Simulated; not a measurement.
**Slab bands of Cu(111)-(√3×√3)R30°-Te surface alloy**

Aim: the slab bands of Cu(111)-(√3×√3)R30°-Te surface alloy, with their weight on the outer layers.

Method: plane-wave DFT, PBE, built-in PAW, in the first sound run; inputs show where later runs differ.

## 1. The starting structure

The cell holds 15 atoms: 14 Cu and 1 Te. Its edges and angles: a = 4.421 Å, b = 4.421 Å, c = 26.937 Å, α = 90.0°, β = 90.0°, γ = 60.0°. Vacuum lies along c.

## 2. Relaxation

The structure is relaxed first, because levels and dipoles at a surface follow the positions of the outer atoms.

Contents of input.yaml:

```yaml
crystal:
  lattice:
    - [4.4213289857, 0.0, 0.0]
    - [2.2106644929, 3.8289832201, 0.0]
    - [0.0, 0.0, 26.9369378871]
  atoms:
    - { symbol: Cu, position: [0.0, 0.33333333, 0.3341137006] }
    - { symbol: Cu, position: [0.33333333, 0.66666667, 0.3341137006] }
    - { symbol: Cu, position: [0.66666667, 0.0, 0.3341137006] }
    - { symbol: Cu, position: [0.0, 0.0, 0.4114882886] }
    - { symbol: Cu, position: [0.33333333, 0.33333333, 0.4114882886] }
    - { symbol: Cu, position: [0.66666667, 0.66666667, 0.4114882886] }
    - { symbol: Cu, position: [0.0, 0.66666667, 0.4888628766] }
    - { symbol: Cu, position: [0.33333333, 0.0, 0.4888628766] }
    - { symbol: Cu, position: [0.66666667, 0.33333333, 0.4888628766] }
    - { symbol: Cu, position: [0.0, 0.33333333, 0.5662374647] }
    - { symbol: Cu, position: [0.33333333, 0.66666667, 0.5662374647] }
    - { symbol: Cu, position: [0.66666667, 0.0, 0.5662374647] }
    - { symbol: Cu, position: [0.0, 0.0, 0.6436120527] }
    - { symbol: Cu, position: [0.33333333, 0.33333333, 0.6436120527] }
    - { symbol: Te, position: [0.66666667, 0.66666667, 0.6658862994] }
kpoints:
  mp_grid: { grid: [12, 12, 1] }
hamiltonian:
  xc: pbe
scf:
  occupations: { method: fermi_dirac, width: 0.1 }
  convergence: { dr2_threshold: 1.0e-08 }
efield:
  axis: 3
  dipole_correction: true
  ramp_position: 0.97
  ramp_width: 0.06
relax:
  f_tol: 0.01
  max_steps: 60
  constraints: [{ sites: [0, 1, 2, 3, 4, 5] }]
output:
  write_potential: true
  write_density: true
  volumetric_format: npy
```

Command:

```
dft run input.yaml --threads 4 --pin off --max-ram 12288MiB --backend cpu --events-out ev --progress --plain --runs-dir out
```

Numbers of over 12 decimals in the logs are rounded to 6 here.

The program printed:

```text
Engine: dft, aarch64-unknown-linux-gnu
Pseudopotentials: kind: paw
Pseudopotential: Cu, paw, valence charge 19, recommended cutoff 420 eV (normal), Cu.paw
Pseudopotential: Te, paw, valence charge 16, recommended cutoff 420 eV (normal), Te.paw
Functional definition: PBE
  parameter kappa = 0.804
  parameter beta = 0.066725
  exchange = pbe_x(kappa = kappa, mu = beta*pi^2/3)
  correlation = pbe_c(beta = beta)
Crystal: 15 atoms, lattice volume = 456.021 Å³
Basis set: ecut = 420 eV, 8965 PW (Γ), exchange–correlation on 60×60×384 points (8 copies of the dense FFT grid, shifted against one another)
Bands: 170, of which v1, the nominal top of the filled ones, is band 141 counted from 1 (140 counted from 0)
Symmetry: 6 space group operations
Space group: P31m (ITA 157), of the structure as read, at distance tolerance 7.7e-5 Å
k-points: 19 of 144 (time reversal used)
Non-local potential: Cu, projectors of the file, l = 0: 3, l = 1: 2, l = 2: 3, l = 3: 1
Non-local potential: Te, projectors of the file, l = 0: 2, l = 1: 2, l = 2: 2, l = 3: 2
PAW form: soft (Blöchl's): semilocal exchange-correlation on the pseudo side does not see the compensation charge
PAW one-centre angular grid: Cu, 590 points (default); XC on 64 Gauss nodes
PAW one-centre angular grid: Te, 590 points (default); XC on 64 Gauss nodes
Initial density: superposition of atomic densities (neutral atoms: chi_scale 0, normalization atom), corrected by the library's trained network
Initial wavefunctions: pseudopotential atomic-orbital guess
Functional: x = pbe(κ = 0.804, μ = 0.219515), c = pbe(β = 0.066725)
SCF iter   1: F=—  HF=-99730.367483 eV  |F-HF|=—  |Δ(HF+E_count)|=         —  Δρ=2.51e-3  dr2=1.68e-1  ethr=1.77e-3  p=0.090 e·Å  D=3.59e-2 V/Å  ΔV_dip=-0.97 eV  dr2_dipole=4.13e-2  V_vac-E_F(+/−)=3.73/4.70 eV  ⟨swp⟩=6.8  Hψ=13156  notcnv=0  defer=243
efield: sawtooth ramp at fractional position 0.9700 (set: `efield.ramp_position`, or a place that a band, a saddle search or an elastic batch's reference lends), width 0.0600; the density the first Hamiltonian is built on has a dipole p = 0.090 e·Å; the dipole correction subtracts the counter field D = 3.59e-2 V/Å, which shifts the + side's vacuum level by -0.97 eV against the − side's; the planar-averaged density in the ramp window peaks in size at 3.0e-5 e/Å³
preconditioner: auto → LDOS  [metal: Δε(μ)=0.064 eV  Ē_g=8.503 eV  σ=0.100 eV  W_gap=0.16  n_scr=122 (ndim 8)  ℏωp=22.0 eV  f_vac=0.561  D(μ)=4.92/eV (n_scr^D=10)  β→1.0]
SCF iter   2: F=—  HF=-99730.394298 eV  |F-HF|=—  |Δ(HF+E_count)|=   2.68e-2  Δρ=5.27e-3  dr2=8.46e-2  ethr=5.97e-5  p=0.070 e·Å  D=2.78e-2 V/Å  ΔV_dip=-0.75 eV  dr2_dipole=2.35e-3  V_vac-E_F(+/−)=4.07/4.82 eV  ⟨swp⟩=2.3  Hψ=5959  notcnv=0  defer=313
SCF iter   3: F=—  HF=-99730.377758 eV  |F-HF|=—  |Δ(HF+E_count)|=   1.65e-2  Δρ=8.59e-4  dr2=4.03e-3  ethr=3.00e-5  p=0.071 e·Å  D=2.81e-2 V/Å  ΔV_dip=-0.76 eV  dr2_dipole=5.41e-4  V_vac-E_F(+/−)=4.05/4.80 eV  ⟨swp⟩=2.0  Hψ=4485  notcnv=0  defer=313
SCF iter   4: F=—  HF=-99730.377350 eV  |F-HF|=—  |Δ(HF+E_count)|=   4.08e-4  Δρ=7.27e-4  dr2=2.53e-3  ethr=1.43e-6  p=0.072 e·Å  D=2.85e-2 V/Å  ΔV_dip=-0.77 eV  dr2_dipole=3.64e-4  V_vac-E_F(+/−)=4.04/4.81 eV  ⟨swp⟩=2.8  Hψ=5116  notcnv=0  defer=313
SCF iter   5: F=—  HF=-99730.377178 eV  |F-HF|=—  |Δ(HF+E_count)|=   1.72e-4  Δρ=2.62e-4  dr2=2.06e-4  ethr=8.99e-7  p=0.071 e·Å  D=2.83e-2 V/Å  ΔV_dip=-0.76 eV  dr2_dipole=1.42e-5  V_vac-E_F(+/−)=4.06/4.82 eV  ⟨swp⟩=2.0  Hψ=4253  notcnv=0  defer=313
SCF iter   6: F=—  HF=-99730.377183 eV  |F-HF|=—  |Δ(HF+E_count)|=   4.93e-6  Δρ=5.93e-5  dr2=2.08e-5  ethr=7.29e-8  p=0.072 e·Å  D=2.84e-2 V/Å  ΔV_dip=-0.76 eV  dr2_dipole=9.51e-6  V_vac-E_F(+/−)=4.06/4.83 eV  ⟨swp⟩=2.1  Hψ=4992  notcnv=0  defer=313
SCF iter   7: F=—  HF=-99730.377825 eV  |F-HF|=—  |Δ(HF+E_count)|=   6.42e-4  Δρ=3.93e-5  dr2=7.33e-6  ethr=7.37e-9  p=0.072 e·Å  D=2.86e-2 V/Å  ΔV_dip=-0.77 eV  dr2_dipole=1.06e-6  V_vac-E_F(+/−)=4.06/4.83 eV  ⟨swp⟩=2.5  Hψ=4924  notcnv=0  defer=300
SCF iter   8: F=—  HF=-99730.377829 eV  |F-HF|=—  |Δ(HF+E_count)|=   3.64e-6  Δρ=2.30e-5  dr2=1.98e-6  ethr=2.60e-9  p=0.072 e·Å  D=2.87e-2 V/Å  ΔV_dip=-0.77 eV  dr2_dipole=2.03e-7  V_vac-E_F(+/−)=4.06/4.84 eV  ⟨swp⟩=2.1  Hψ=4356  notcnv=0  defer=300
SCF iter   9: F=—  HF=-99730.377828 eV  |F-HF|=—  |Δ(HF+E_count)|=   4.41e-7  Δρ=6.98e-6  dr2=1.63e-7  ethr=7.03e-10  p=0.073 e·Å  D=2.88e-2 V/Å  ΔV_dip=-0.78 eV  dr2_dipole=1.28e-8  V_vac-E_F(+/−)=4.06/4.84 eV  ⟨swp⟩=2.1  Hψ=4336  notcnv=0  defer=300
SCF iter  10: F=—  HF=-99730.377829 eV  |F-HF|=—  |Δ(HF+E_count)|=   5.87e-7  Δρ=3.28e-6  dr2=4.65e-8  ethr=5.80e-11  p=0.073 e·Å  D=2.88e-2 V/Å  ΔV_dip=-0.78 eV  dr2_dipole=2.55e-11  V_vac-E_F(+/−)=4.06/4.84 eV  ⟨swp⟩=3.2  Hψ=6525  notcnv=0  defer=300
SCF iter  11: F=—  HF=-99730.377829 eV  |F-HF|=—  |Δ(HF+E_count)|=   1.07e-7  Δρ=2.38e-6  dr2=2.12e-8  ethr=1.65e-11  p=0.073 e·Å  D=2.88e-2 V/Å  ΔV_dip=-0.78 eV  dr2_dipole=3.46e-10  V_vac-E_F(+/−)=4.06/4.84 eV  ⟨swp⟩=2.2  Hψ=4777  notcnv=0  defer=300
SCF iter  12: F=-99730.377829 eV  HF=-99730.377829 eV  |F-HF|=1.68e-8  |Δ(HF+E_count)|=   4.82e-8  Δρ=1.52e-6  dr2=9.18e-9  ethr=3.55e-12  p=0.073 e·Å  D=2.88e-2 V/Å  ΔV_dip=-0.78 eV  dr2_dipole=2.00e-10  V_vac-E_F(+/−)=4.06/4.84 eV  ⟨swp⟩=9.2  Hψ=20557  notcnv=0
SCF 1 converged in 12 iterations: F = -99730.377829 eV  dr2 = 9.18e-9
  greatest PAW one-centre occupation: 1.000 electrons in one spin orbital (limit 2), on the Cu atom at site 13 (counted from 0), in its partial waves of l = 0
relax step   1: F+E_penalty+E_count = -99730.37782891 eV  Δ(F+E_penalty+E_count) = +0.000e0 eV  max|allowed force component| = 1.158e0 eV/Å  Δτ_max = 0.0000 Å  (12 SCF iters, accepted)
Initial density: handed on by an earlier stage of this run
Initial wavefunctions: those handed on with the density
iter 1 solved again at ethr=4.96e-5 eV; its pass at ethr=3.10e-3 eV (dr2=1.40e-1 eV) is discarded
SCF iter   1: F=—  HF=-99730.592788 eV  |F-HF|=—  |Δ(HF+E_count)|=         —  Δρ=2.62e-3  dr2=2.37e-1  ethr=4.96e-5  p=0.073 e·Å  D=2.88e-2 V/Å  ΔV_dip=-0.78 eV  dr2_dipole=1.13e-1  V_vac-E_F(+/−)=4.10/4.88 eV  ⟨swp⟩=1.9  Hψ=12478  notcnv=0  defer=309
[...]
relax step   4: F+E_penalty+E_count = -99730.70443330 eV  Δ(F+E_penalty+E_count) = -1.252e-2 eV  max|allowed force component| = 4.628e-2 eV/Å  Δτ_max = 0.1254 Å  (12 SCF iters, accepted)
SCF iter   1: F=—  HF=-99730.704356 eV  |F-HF|=—  |Δ(HF+E_count)|=         —  Δρ=3.28e-4  dr2=2.98e-3  ethr=2.28e-6  p=0.029 e·Å  D=1.15e-2 V/Å  ΔV_dip=-0.31 eV  dr2_dipole=1.55e-3  V_vac-E_F(+/−)=4.53/4.84 eV  ⟨swp⟩=2.9  Hψ=5803  notcnv=0  defer=323
efield: sawtooth ramp at fractional position 0.9700 (set: `efield.ramp_position`, or a place that a band, a saddle search or an elastic batch's reference lends), width 0.0600; the density the first Hamiltonian is built on has a dipole p = 0.029 e·Å; the dipole correction subtracts the counter field D = 1.15e-2 V/Å, which shifts the + side's vacuum level by -0.31 eV against the − side's; the planar-averaged density in the ramp window peaks in size at 2.6e-5 e/Å³
preconditioner: auto → LDOS  [metal: Δε(μ)=0.067 eV  Ē_g=8.517 eV  σ=0.100 eV  W_gap=0.17  n_scr=122 (ndim 8)  ℏωp=22.0 eV  f_vac=0.549  D(μ)=5.00/eV (n_scr^D=12)  β→1.0]
SCF iter   2: F=—  HF=-99730.704207 eV  |F-HF|=—  |Δ(HF+E_count)|=   1.49e-4  Δρ=1.42e-4  dr2=1.05e-4  ethr=1.06e-6  p=0.031 e·Å  D=1.21e-2 V/Å  ΔV_dip=-0.33 eV  dr2_dipole=5.34e-6  V_vac-E_F(+/−)=4.51/4.84 eV  ⟨swp⟩=1.1  Hψ=3726  notcnv=0  defer=323
SCF iter   3: F=—  HF=-99730.704250 eV  |F-HF|=—  |Δ(HF+E_count)|=   4.25e-5  Δρ=2.49e-4  dr2=1.79e-4  ethr=3.72e-8  p=0.030 e·Å  D=1.21e-2 V/Å  ΔV_dip=-0.33 eV  dr2_dipole=9.74e-8  V_vac-E_F(+/−)=4.52/4.84 eV  ⟨swp⟩=2.9  Hψ=6808  notcnv=0  defer=323
SCF iter   4: F=—  HF=-99730.704205 eV  |F-HF|=—  |Δ(HF+E_count)|=   4.51e-5  Δρ=8.36e-5  dr2=2.38e-5  ethr=3.72e-8  p=0.030 e·Å  D=1.21e-2 V/Å  ΔV_dip=-0.33 eV  dr2_dipole=2.78e-6  V_vac-E_F(+/−)=4.51/4.84 eV  ⟨swp⟩=2.1  Hψ=5436  notcnv=0  defer=323
SCF iter   5: F=—  HF=-99730.704815 eV  |F-HF|=—  |Δ(HF+E_count)|=   6.10e-4  Δρ=1.36e-5  dr2=7.66e-7  ethr=8.43e-9  p=0.030 e·Å  D=1.21e-2 V/Å  ΔV_dip=-0.33 eV  dr2_dipole=8.45e-8  V_vac-E_F(+/−)=4.51/4.84 eV  ⟨swp⟩=2.0  Hψ=4329  notcnv=0  defer=323
SCF iter   6: F=—  HF=-99730.704815 eV  |F-HF|=—  |Δ(HF+E_count)|=   1.75e-9  Δρ=8.58e-6  dr2=2.28e-7  ethr=2.72e-10  p=0.030 e·Å  D=1.21e-2 V/Å  ΔV_dip=-0.33 eV  dr2_dipole=6.86e-9  V_vac-E_F(+/−)=4.51/4.84 eV  ⟨swp⟩=3.4  Hψ=6748  notcnv=0  defer=323
SCF iter   7: F=—  HF=-99730.704815 eV  |F-HF|=—  |Δ(HF+E_count)|=   2.94e-8  Δρ=2.44e-6  dr2=2.70e-8  ethr=8.08e-11  p=0.030 e·Å  D=1.21e-2 V/Å  ΔV_dip=-0.33 eV  dr2_dipole=2.90e-9  V_vac-E_F(+/−)=4.51/4.84 eV  ⟨swp⟩=2.0  Hψ=4187  notcnv=0  defer=323
SCF iter   8: F=-99730.704815 eV  HF=-99730.704815 eV  |F-HF|=1.76e-8  |Δ(HF+E_count)|=   3.04e-8  Δρ=1.42e-6  dr2=9.21e-9  ethr=3.55e-12  p=0.030 e·Å  D=1.21e-2 V/Å  ΔV_dip=-0.33 eV  dr2_dipole=7.65e-10  V_vac-E_F(+/−)=4.51/4.84 eV  ⟨swp⟩=9.2  Hψ=21426  notcnv=0
SCF 5 converged in 8 iterations: F = -99730.704815 eV  dr2 = 9.21e-9
relax step   5: F+E_penalty+E_count = -99730.70481464 eV  Δ(F+E_penalty+E_count) = -3.813e-4 eV  max|allowed force component| = 1.906e-3 eV/Å  Δτ_max = 0.0121 Å  (8 SCF iters, accepted)
NSCF: frozen V_eff on 19 k-points
the band table was solved once a step of the walk had ended and its energy, with any forces and stress, was formed, with the checks that follow a solve (15617 applications of the Hamiltonian). They found nothing against the state; the energy, forces and stress were not computed again (output.eigenvalues in the input reference)
WARN: The output density's exchange-correlation potential varies sharply where the density is thin. Do not read a vacuum level from v_tot or v_xc, or from such a field of the output density. On a cell that repeats whose density bears no net charge and no dipole along the vacuum's axis use v_es (v_loc + v_h of the components); under efield.dipole_correction with no amplitude use v_es + v_field, which holds any externa [...]
SCF converged after 8 iterations
Free energy (F): -99730.704815 eV
Harris-Foulkes:  -99730.704815 eV  (|F-HF|=1.76e-8)
Internal energy: -99730.538479 eV  (E = F + TS)
E sigma→0 (E₀):  -99730.621647 eV
Entropy (-TS):   -0.166336 eV (-11.089 meV/atom)
Fermi energy:    4.136859 eV
Dipole field:    D = 0.012076 V/Å  (p = 0.030434 e·Å, saw-weighted, corrected)
Work function:   Φ+ = 4.5148 eV   Φ− = 4.8401 eV
Levels:          The Fermi level and band energies are counted from a zero that moves with the ramp; work functions are not
--- Per-component energies (eV) ---
  E_band       = -8708.531435
  E_kinetic    = 4376.401772
  E_local      = -763546.811671  (includes V_loc(G=0)·N_el)
  E_nonlocal   = 5165.375337
  E_hartree    = 376873.000877
  E_xc         = -1371.659830
  E_vxc        = -1713.313796  (∫ρ·V_xc dr)
  E_paw        = -27959.612183  (= ΣΔE_a)
  E_vpaw       = -6737.138180  (= ΣTr[D̂ρ^β])
  E_aug_tail   = 0.003718  (compensation charges beyond the density's cutoff)
  E_efield     = 0.000184  (sawtooth field / dipole correction)
  E_vefield    = 0.924424  (∫n·V_field dr)
  E_ewald      = 306732.763318
  E_smearing   = -0.166336  (= −TS)
  E_closure    = 0.000000  (closes the sum)
  Σ components = -99730.704815   (vs F -99730.704815, Δ=0.00e0)
--- Forces (eV/Å), atoms counted from 1 ---
  atom   1  Cu     0.00539107    -0.00933760    -0.01244466
  atom   2  Cu    -0.01078214     0.00000000    -0.01244466
  atom   3  Cu     0.00539107     0.00933760    -0.01244466
  atom   4  Cu    -0.00000000    -0.00000000     0.03086305
  atom   5  Cu     0.00000000     0.00000000     0.03086305
  atom   6  Cu    -0.00000000     0.00000000    -0.02435076
  atom   7  Cu    -0.00101164     0.00000000     0.00015502
  atom   8  Cu     0.00050582    -0.00087610     0.00015502
  atom   9  Cu     0.00050582     0.00087610     0.00015502
  atom  10  Cu     0.00095319    -0.00165098     0.00021043
  atom  11  Cu    -0.00190639     0.00000000     0.00021043
  atom  12  Cu     0.00095319     0.00165098     0.00021043
  atom  13  Cu    -0.00000000    -0.00000000    -0.00055149
  atom  14  Cu     0.00000000     0.00000000    -0.00055149
  atom  15  Te    -0.00000000    -0.00000000     0.00003113
  max |Σ_I F_I| component: 6.59e-5 eV/Å
--- Band table (eV; the first three rows and the last of 19) ---
  k-point 0: bands = [... 137 lower, 4.1853, 4.2470, 4.2470, 5.3743, 6.9199, 6.9199, 7.5455, 7.5455, ... 25 higher]
  k-point 1: bands = [... 137 lower, 3.7779, 4.0912, 4.3044, 5.7645, 6.1548, 6.5855, 6.7934, 6.9185, ... 25 higher]
  k-point 2: bands = [... 137 lower, 3.7381, 3.8410, 4.5768, 4.9699, 5.4715, 5.9052, 6.0908, 6.4762, ... 25 higher]
  k-point 18: bands = [... 137 lower, 2.5839, 2.5920, 2.5920, 2.6913, 3.6763, 3.6763, 4.0676, 5.5573, ... 25 higher]
--- Relaxed structure (5 steps of the walk, 5 accepted, 0 SCFs on fresh bases) ---
  F+E_penalty+E_count = -99730.70481464 eV   max|allowed force component| = 1.906e-3 eV/Å
  atoms:
    - { symbol: Cu, position: [1.6666666935449825e-9, 0.333333, 0.3341137006] }
    - { symbol: Cu, position: [0.333333, 0.666667, 0.3341137006] }
    - { symbol: Cu, position: [0.666667, 1.6666666738076843e-9, 0.3341137006] }
    - { symbol: Cu, position: [0.0, 0.0, 0.4114882886] }
    - { symbol: Cu, position: [0.333333, 0.333333, 0.4114882886] }
    - { symbol: Cu, position: [0.666667, 0.666667, 0.4114882886] }
    - { symbol: Cu, position: [-0.00149236, 0.666667, 0.489191] }
    - { symbol: Cu, position: [0.334826, -0.00149236, 0.489191] }
    - { symbol: Cu, position: [0.666667, 0.334826, 0.489191] }
    - { symbol: Cu, position: [-0.00102017, 0.334354, 0.566841] }
    - { symbol: Cu, position: [0.334354, 0.666667, 0.566841] }
    - { symbol: Cu, position: [0.666667, -0.00102017, 0.566841] }
    - { symbol: Cu, position: [5.837737453555722e-19, 1.8264890661147546e-19, 0.645015] }
    - { symbol: Cu, position: [0.333333, 0.333333, 0.645015] }
    - { symbol: Te, position: [0.666667, 0.666667, 0.684729] }
```

The job ended after 4.8 min (4 threads of Arm Neoverse V1, shared host; peak memory 2.3 GiB; 19 min of CPU time).

Step by step:

```tsv
step	energy less that of the first step (eV)	largest force component (eV/Å)
1	0.0000	1.1583
2	-0.2067	0.8092
3	-0.3141	0.1758
4	-0.3266	0.0463
5	-0.3270	0.0019
```

Forces are held to the 6 operations that the run works with; a distortion that breaks them can't arise in this run.

The atoms that moved most (Å):

```tsv
atom	dx	dy	dz	length
Te15	0.000	0.000	0.508	0.508
Cu14	0.000	0.000	0.038	0.038
Cu13	0.000	0.000	0.038	0.038
Cu10	-0.002	0.004	0.016	0.017
Cu11	0.005	0.000	0.016	0.017
Cu12	-0.002	-0.004	0.016	0.017
Cu7	-0.007	0.000	0.009	0.011
Cu8	0.003	-0.006	0.009	0.011
```

Numbers from this step:

```
energy at zero smearing        : -99730.6216 eV
work function, upper face      : 4.515 eV
work function, lower face      : 4.840 eV
dipole along the normal        : 0.03043 e·Å
step between the vacuum levels : -0.3253 eV
```

The relaxation took 5 steps and lowered the energy by 0.33 eV; the largest force on the free atoms ends at 0.0019 eV/Å.

The work function of the upper face is 4.51 eV.

[end of part 1 of 3]

[Logs are printed without paths, hosts, clocks, repeated set-up lines and the standing remarks that a program may print on its own settings, such as how far it seeks lower states.]

[Hosts, paths, dates, database ids (printed as entryN), source tags and the programs' standing remarks are cut or masked in the printed files.]

[Maps of the electrostatic potential energy from the program leave out the sawtooth potential of an applied field or a dipole correction, so their vacuum need not be flat; planar profiles and work functions include it.]
